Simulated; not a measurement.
**Pb on Cu(110), ontop start, 2x2 cell: work function, bands and core levels**

What would XPS and UPS show for Pb on Cu(110), ontop start, 2x2 cell? Spin–orbit coupling is left out of the bands throughout.

Main program and level: unnamed code; DFT, PBE, plane-wave PAW, scalar-relativistic; PAW set soft_1.

### 1. The structure

The cell holds 5 atoms: 5 Cu. Its edges and angles: a = 3.630 Å, b = 2.567 Å, c = 20.134 Å, α = 90.0°, β = 90.0°, γ = 90.0°. It derives from Cu. Vacuum lies along c.

### 2. The clean face

The clean face is the reference for what the added atoms change.

File input.yaml:

```yaml
crystal:
  lattice:
    - [3.63, 0.0, 0.0]
    - [0.0, 2.5667976157, 0.0]
    - [0.0, 0.0, 20.1335952314]
  atoms:
    - { symbol: Cu, position: [0.0, 0.0, 0.627488289] }
    - { symbol: Cu, position: [0.5, 0.5, 0.563744145] }
    - { symbol: Cu, position: [0.0, 0.0, 0.5] }
    - { symbol: Cu, position: [0.5, 0.5, 0.436255855] }
    - { symbol: Cu, position: [0.0, 0.0, 0.372511711] }
kpoints:
  mp_grid: { grid: [12, 16, 1] }
scf:
  occupations: { method: fermi_dirac, width: 0.05 }
  n_extra_bands: 12
hamiltonian:
  xc: pbe
  pseudopotentials: { kind: paw, paw: { folder: soft_1 } }
output:
  forces: true
  write_potential: true
  volumetric_format: []
  dos:
    projected: true
    de: 0.05
    e_range: [-30, 12]
    method: { smearing: { sigma: 0.1, scheme: gaussian } }
efield:
  axis: 3
  dipole_correction: true
relax:
  f_tol: 0.03
  max_steps: 50
  constraints: [{ sites: [2, 3, 4] }]
```

Run with:

```
dft run input.yaml --threads 8 --pin off --max-ram 40960MiB --backend cuda --events-out ev --progress --plain --runs-dir out
```

Numbers of over 12 decimals in the logs are rounded to 6 here.

The log of the run:

```text
The last accepted step is kept in <dir> (removed where the run ends without a failure and the disk answers)
scf.n_extra_bands = 12 over 48 filled bands (N_el = 95.0): the run solves 60 bands
Engine: dft, aarch64-unknown-linux-gnu
Pseudopotentials: kind: paw
Pseudopotential: Cu, paw, valence charge 19, recommended cutoff 420 eV (normal), soft_1/Cu.paw
Functional definition: PBE
  parameter kappa = 0.804
  parameter beta = 0.066725
  exchange = pbe_x(kappa = kappa, mu = beta*pi^2/3)
  correlation = pbe_c(beta = beta)
[...]
Crystal: 5 atoms, lattice volume = 187.594 Å³
Basis set: ecut = 420 eV, 3695 PW (Γ), exchange–correlation on 50×36×270 points (8 copies of the dense FFT grid, shifted against one another)
Bands: 60, of which v1, the nominal top of the filled ones, is band 48 counted from 1 (47 counted from 0)
Symmetry: 4 space group operations
k-points: 63 of 192
Non-local potential: Cu, projectors of the file, l = 0: 3, l = 1: 2, l = 2: 3, l = 3: 1
PAW form: soft (Blöchl's): semilocal exchange-correlation on the pseudo side does not see the compensation charge
PAW one-centre angular grid: Cu, 590 points (default); XC on 64 Gauss nodes
Initial density: superposition of atomic densities (neutral atoms: chi_scale 0, normalization atom)
Initial wavefunctions: pseudopotential atomic-orbital guess
[...]
Functional: x = pbe(κ = 0.804, μ = 0.219515), c = pbe(β = 0.066725)
SCF iter   1: F=—  HF=-33127.825492 eV  |F-HF|=—  |Δ(HF+E_count)|=         —  Δρ=1.35e-1  dr2=2.11e1  ethr=3.10e-3  p=0.000 e·Å  D=3.31e-13 V/Å  ΔV_dip=-0.00 eV  dr2_dipole=3.85e-9  V_vac-E_F(+/−)=4.33/4.33 eV  ⟨swp⟩=9.3  Hψ=17376  notcnv=0  defer=54
efield: sawtooth ramp at fractional position 0.9500 (placed from the atoms, in the widest stretch of the axis that holds none; the zero of the levels goes with the place), width 0.1000; the density the first Hamiltonian is built on has a dipole p = 0.000 e·Å; the dipole correction subtracts the counter field D = 3.31e-13 V/Å, which shifts the + side's vacuum level by -0.00 eV against the − side's; the planar-averaged density in the ramp window peaks in size at 1.6e-5 e/Å³
preconditioner: auto → LDOS  [metal: Δε(μ)=0.025 eV  Ē_g=7.973 eV  σ=0.050 eV  W_gap=0.12  n_scr=36 (ndim 8)  ℏωp=20.1 eV  f_vac=0.615  D(μ)=1.93/eV (n_scr^D=8)  β→1.0]
SCF iter   2: F=—  HF=-33151.650216 eV  |F-HF|=—  |Δ(HF+E_count)|=    2.38e1  Δρ=2.82e-1  dr2=8.10e1  ethr=3.10e-3  p=0.000 e·Å  D=4.76e-6 V/Å  ΔV_dip=-0.00 eV  dr2_dipole=8.54e-8  V_vac-E_F(+/−)=3.31/3.31 eV  ⟨swp⟩=4.2  Hψ=11562  notcnv=0  defer=63  recentre
[...]
SCF iter  10: F=-33124.052454 eV  HF=-33124.052454 eV  |F-HF|=6.64e-9  |Δ(HF+E_count)|=   2.67e-6  Δρ=2.73e-5  dr2=1.09e-6  ethr=2.37e-8  p=-0.000 e·Å  D=-6.03e-7 V/Å  ΔV_dip=0.00 eV  dr2_dipole=1.08e-11  V_vac-E_F(+/−)=4.34/4.34 eV  ⟨swp⟩=17.3  Hψ=35940  notcnv=0
SCF 1 converged in 10 iterations: F = -33124.052454 eV  dr2 = 1.09e-6
  greatest PAW one-centre occupation: 1.000 electrons in one spin orbital (limit 2), on the Cu atom at site 4 (counted from 0), in its partial waves of l = 0
relax step   1: F+E_penalty+E_count = -33124.05245387 eV  Δ(F+E_penalty+E_count) = +0.000e0 eV  max|allowed force component| = 4.149e-1 eV/Å  Δτ_max = 0.0000 Å  (10 SCF iters, dr2 threshold 2.25e-5 eV, accepted)
[...]
iter 1 solved again at ethr=6.84e-6 eV; its pass at ethr=3.10e-3 eV (dr2=6.50e-3 eV) is discarded
SCF iter   1: F=—  HF=-33124.069344 eV  |F-HF|=—  |Δ(HF+E_count)|=         —  Δρ=2.52e-3  dr2=6.15e-3  ethr=6.84e-6  p=-0.000 e·Å  D=-2.80e-7 V/Å  ΔV_dip=0.00 eV  dr2_dipole=1.87e-5  V_vac-E_F(+/−)=4.34/4.34 eV  ⟨swp⟩=2.1  Hψ=11702  notcnv=0  defer=315
efield: sawtooth ramp at fractional position 0.9500 (handed on by an earlier solve), width 0.1000; the density the first Hamiltonian is built on has a dipole p = -0.000 e·Å; the dipole correction subtracts the counter field D = -2.80e-7 V/Å, which shifts the + side's vacuum level by +0.00 eV against the − side's; the planar-averaged density in the ramp window peaks in size at 2.3e-5 e/Å³
preconditioner: auto → LDOS  [metal: Δε(μ)=0.009 eV  Ē_g=8.633 eV  σ=0.050 eV  W_gap=0.04  n_scr=36 (ndim 8)  ℏωp=20.1 eV  f_vac=0.617  D(μ)=2.20/eV (n_scr^D=8)  β→1.0]
[...]
SCF 2 converged in 6 iterations: F = -33124.068048 eV  dr2 = 1.23e-6
[...]
relax step   2: F+E_penalty+E_count = -33124.06804817 eV  Δ(F+E_penalty+E_count) = -1.559e-2 eV  max|allowed force component| = 2.619e-1 eV/Å  Δτ_max = 0.0352 Å  (6 SCF iters, dr2 threshold 1.08e-5 eV, accepted)
[...]
SCF 3 converged in 8 iterations: F = -33124.078587 eV  dr2 = 1.86e-6
relax step   3: F+E_penalty+E_count = -33124.07858684 eV  Δ(F+E_penalty+E_count) = -1.054e-2 eV  max|allowed force component| = 1.576e-2 eV/Å  Δτ_max = 0.0498 Å  (8 SCF iters, dr2 threshold 4.29e-6 eV, accepted)
[...]
SCF 4 converged in 4 iterations: F = -33124.078589 eV  dr2 = 5.35e-8
relax step   4: F+E_penalty+E_count = -33124.07858878 eV  Δ(F+E_penalty+E_count) = -1.937e-6 eV  max|allowed force component| = 1.533e-2 eV/Å  Δτ_max = 0.0000 Å  (4 SCF iters, accepted)
[...]
SCF converged after 4 iterations
Free energy (F): -33124.078589 eV
Harris-Foulkes:  -33124.078589 eV  (|F-HF|=5.32e-9)
Internal energy: -33124.061593 eV  (E = F + TS)
E sigma→0 (E₀):  -33124.070091 eV
Entropy (-TS):   -0.016996 eV (-3.399 meV/atom)
Fermi energy:    2.187792 eV
Dipole field:    D = -0.001943 V/Å  (p = -0.002014 e·Å, saw-weighted, corrected)
Work function:   Φ+ = 4.3863 eV   Φ− = 4.3471 eV
Levels:          The Fermi level and band energies are counted from a zero that moves with the ramp; work functions are not
--- Per-component energies (eV) ---
  E_band       = -3154.382106
  E_kinetic    = 1304.810447
  E_local      = -162184.276362  (includes V_loc(G=0)·N_el)
  E_nonlocal   = 4464.694619
  E_hartree    = 78714.385320
  E_xc         = -339.806098
  E_vxc        = -438.330836  (∫ρ·V_xc dr)
  E_paw        = -9087.330587  (= ΣΔE_a)
  E_vpaw       = -3730.075441  (= ΣTr[D̂ρ^β])
  E_aug_tail   = 0.004822  (compensation charges beyond the density's cutoff)
  E_efield     = 0.000002  (sawtooth field / dipole correction)
  E_vefield    = -0.001497  (∫n·V_field dr)
  E_ewald      = 54003.456245
  E_smearing   = -0.016996  (= −TS)
  E_closure    = -0.000000  (closes the sum)
  Σ components = -33124.078589   (vs F -33124.078589, Δ=0.00e0)
--- Forces (eV/Å), atoms counted from 1 ---
  atom   1  Cu     0.00000000     0.00000000     0.01532797
  atom   2  Cu     0.00000000     0.00000000     0.00066124
  atom   3  Cu     0.00000000     0.00000000    -0.11633433
  atom   4  Cu     0.00000000     0.00000000    -0.32863638
  atom   5  Cu     0.00000000     0.00000000     0.42903469
  max |Σ_I F_I| component: 5.32e-5 eV/Å
--- Band table (eV; the first three rows and the last of 63) ---
  k-point 0: bands = [... 44 lower, 0.6844, 0.7630, 0.8547, 1.0153, 2.7515, 4.8683, 5.2465, 6.5717, ... 8 higher]
  k-point 1: bands = [... 44 lower, 0.6661, 0.7824, 0.8040, 1.0602, 2.8446, 5.0541, 5.3358, 6.6596, ... 8 higher]
  k-point 2: bands = [... 44 lower, 0.6296, 0.6740, 0.8293, 1.1831, 3.1148, 5.5687, 5.5990, 6.9217, ... 8 higher]
  k-point 62: bands = [... 44 lower, 0.8976, 2.4191, 2.6410, 4.8004, 5.2436, 6.1334, 6.2637, 6.8772, ... 8 higher]
--- Relaxed structure (4 steps of the walk, 4 accepted, 0 SCFs on fresh bases) ---
  F+E_penalty+E_count = -33124.07858878 eV   max|allowed force component| = 1.533e-2 eV/Å
  atoms:
    - { symbol: Cu, position: [0.0, 0.0, 0.623266] }
    - { symbol: Cu, position: [0.5, 0.5, 0.565948] }
    - { symbol: Cu, position: [0.0, 0.0, 0.500000] }
    - { symbol: Cu, position: [0.5, 0.5, 0.436256] }
    - { symbol: Cu, position: [0.0, 0.0, 0.372512] }
```

Elapsed: 5 s, on 1 × NVIDIA GB200 with 8 threads of Arm Neoverse V2, shared host; peak memory 1.4 GiB; 7.8 s of CPU time.

Relaxation path:

```csv
step,energy less that of the first step (eV),largest force component (eV/Å)
1,0.0000,0.4149
2,-0.0156,0.2619
3,-0.0261,0.0158
4,-0.0261,0.0153
```

The run keeps the 4 symmetry operations that it works with, so distortions that break them were not tested.

The atoms that moved most (Å):

```csv
atom,dx,dy,dz,length
Cu1,0.000,0.000,-0.085,0.085
Cu2,0.000,0.000,0.044,0.044
```

The relaxed structure:

```xyz
5
Lattice="3.6300 0.0000 0.0000 0.0000 2.5668 0.0000 0.0000 0.0000 20.1336" Properties=species:S:1:pos:R:3
Cu    0.0000    0.0000   12.5486
Cu    1.8150    1.2834   11.3946
Cu    0.0000    0.0000   10.0668
Cu    1.8150    1.2834    8.7834
Cu    0.0000    0.0000    7.5000
```

Numbers from this step:

```
free energy                                    : -33124.0786 eV
energy at zero smearing                        : -33124.0701 eV
smearing term TS                               : 0.01700 eV
Fermi energy                                   : 2.188 eV
symmetry operations                            : 4
zero of energy                                 : Fermi level
share of occupied states in no projected shell : 0.0127 of the occupied states in the window
DOS at the Fermi level                         : 2.159 states/eV/cell
work function, upper face                      : 4.385 eV
work function, lower face                      : 4.348 eV
```

The DOS has structure finer than the step of the table below, so its rows give means over 0.5 eV, whole bins alone (the curve runs from -10.2 to 8.18 eV). Peaks (eV: height): total -2.62: 20.7, -1.52: 27.5, 7.97: 4.06; Cu 3d -2.62: 20.0, -1.62: 27.1; Cu 4s -4.33: 1.19, -0.03: 1.15, 0.97: 1.23, 1.57: 1.30; Cu 4p* 5.47: 2.91, 6.08: 2.87, 6.67: 3.34, 7.97: 3.80.

* holds the states left over by the projection beside any projected weight of its own. Table of DOS by E, zero at the Fermi level; means over each step; values in states/eV/cell:

```csv
E (eV),total,Cu 3d,Cu 4s,Cu 4p*
-9.5,0,0,0,0
-9.0,2.4e-4,0,2.3e-4,0
-8.5,0.212,0.00153,0.208,0.00176
-8.0,0.394,0.00527,0.384,0.00446
-7.5,0.386,0.0101,0.371,0.00566
-7.0,0.437,0.0215,0.407,0.00770
-6.5,0.771,0.0732,0.679,0.0181
-6.0,0.954,0.147,0.780,0.0262
-5.5,1.20,0.325,0.846,0.0344
-5.0,1.76,0.866,0.852,0.0439
-4.5,4.72,3.61,1.03,0.0875
-4.0,8.67,7.81,0.738,0.124
-3.5,10.8,10.2,0.429,0.132
-3.0,16.0,15.4,0.376,0.219
-2.5,17.3,16.6,0.426,0.190
-2.0,20.7,20.2,0.387,0.109
-1.5,20.6,20.2,0.371,0.0657
-1.0,2.63,1.71,0.829,0.0885
-0.5,1.67,0.676,0.789,0.203
0.0,1.71,0.507,0.844,0.354
0.5,1.44,0.290,0.707,0.444
1.0,1.91,0.282,1.00,0.626
1.5,1.80,0.192,0.868,0.740
2.0,1.63,0.120,0.681,0.832
2.5,1.82,0.115,0.581,1.13
3.0,1.70,0.0719,0.367,1.26
3.5,1.46,0.0492,0.247,1.16
4.0,1.15,0.0409,0.271,0.837
4.5,1.75,0.0472,0.417,1.29
5.0,2.81,0.0491,0.601,2.16
5.5,2.78,0.0374,0.506,2.23
6.0,2.90,0.0303,0.424,2.45
6.5,2.91,0.0245,0.313,2.58
7.0,2.89,0.0180,0.237,2.64
7.5,3.55,0.0204,0.257,3.27
```

The planar mean, electrostatic potential oscillates, so the rows of the table below give means over windows of 1.19 Å about each position, cut where the curve ends. Its maxima inside the range that stand out by 2 % of the span (Å: eV): 8.2: -7.42, 9.4: -7.57, 10.7: -6.79, 11.9: -9.76. Its minima: 7.6: -10.7, 8.8: -11.4, 10.0: -11.4, 11.5: -11.6, 12.5: -11.2.

From the Fermi level. Planar mean, electrostatic potential against z; means over each step:

```csv
z (Å),"planar mean, electrostatic potential (eV)"
0.59,4.36
1.78,4.35
2.97,4.35
4.17,4.34
5.35,4.19
6.54,0.620
7.73,-8.97
8.93,-9.59
10.12,-9.49
11.30,-9.86
12.49,-9.38
13.69,2.07
14.88,4.29
16.06,4.38
17.25,4.39
18.44,4.39
19.63,4.38
```

Recipe: projected DOS times atomic cross section and asymmetry factor (unpolarised light, 60° from the beam), occupied states only, Fermi edge at 300 K, a Lorentzian width of 0.05 eV growing by 0.05 eV per eV of binding energy, and a resolution of 0.15 eV. Each atom is damped by exp[−depth/(λ cos θ)], θ = 75° from the normal, λ from the universal curve. Curves are cut 10 eV under the photon energy, above any shell that the free atom's threshold puts out of reach, or at the lower edge of the window: 10.2 eV at 21.2 eV, 10.2 eV at 40.8 eV, 10.2 eV at 900 eV, 10.2 eV at 1486.7 eV and 10.2 eV at 5414.7 eV. Matrix elements of the solid and inelastic losses aren't modelled, nor non-dipole terms, which matter above 3 keV.

How the area divides among the shells (%):

```csv
shell,21.2 eV,40.8 eV,900 eV,1486.7 eV,5414.7 eV
Cu 4s,0.4,0.4,1.8,3.8,28.3
Cu 3d,99.5,99.6,98.2,96.1,71.4
```

At the Fermi level the DOS is 2.16 states/eV a cell.

(Part 1 of 4 ends here.)

[Logs are printed without paths, hosts, clocks, repeated set-up lines and the standing remarks that a program may print on its own settings, such as how far it seeks lower states.]

[Hosts, paths, dates, database ids (printed as entryN), source tags and the programs' standing remarks are cut or masked in the printed files.]

[Maps of the electrostatic potential energy from the program leave out the sawtooth potential of an applied field or a dipole correction, so their vacuum need not be flat; work functions include it.]
